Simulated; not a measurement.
HfC (model cell, started as CsCl type): phonons and vibrational spectra. Symmetry: Pm-3m, No. 221, cubic system. Conventional cell: a = 2.869 Å, b = 2.869 Å, c = 2.869 Å, α = 90.00°, β = 90.00°, γ = 90.00°. Nearest to Hf lie 8 C at 2.48 Å. Nearest to C lie 8 Hf at 2.48 Å. Farther neighbours are not listed. The calculation used DFT PBEsol, scalar-relativistic, plane waves, PAW, with cutoff 420 eV, 16×16×16 k-mesh, 4×4×4 q-mesh, Methfessel-Paxton occupations, smearing width 0.2 eV in one of its runs. The space group after relaxation (within 0.01 Å) is Pm-3m, the volume per atom is 11.8 Å³ and the electronic character is no gap on this mesh. The highest optical mode at the zone centre (no LO-TO term) is 147 cm⁻¹, the lowest optical zone-centre mode is 147 cm⁻¹ and the lowest mode on the q mesh (acoustic modes at Γ apart) is -356 cm⁻¹. The highest frequency on the path or at a solved wavevector is 472 cm⁻¹. For “imaginary modes on the 4×4×4 q mesh” the answer is yes. It took 5 runs, 7.3 min in all on 4 threads of Arm Neoverse V2, shared host (the runs of this entry). Modes are clearly imaginary (beyond 10i cm⁻¹) at 5 of the 10 irreducible wavevectors, most at q = (0, -0.5, -0.5) (356.3i cm⁻¹), so this structure is not a minimum of the energy. The optical modes at Γ form one degenerate level at 147 cm⁻¹. The structure was built from a prototype and need not be the compound's stable phase. The program's warnings: vibrations at or below zero. With no gap, or one that is small against the smearing, the frequencies hang on the k mesh and the smearing, most of all near Kohn anomalies. Spin-orbit coupling is left out, which can matter for the heavy elements here. The starting cell was built on a prototype and not taken from a measurement, so the phase need not exist. These are harmonic frequencies at zero temperature: anharmonic shifts, linewidths and thermal expansion are left out.

[Hosts, paths, dates, database ids (printed as entryN), source tags and the programs' standing remarks are cut or masked in the printed files.]
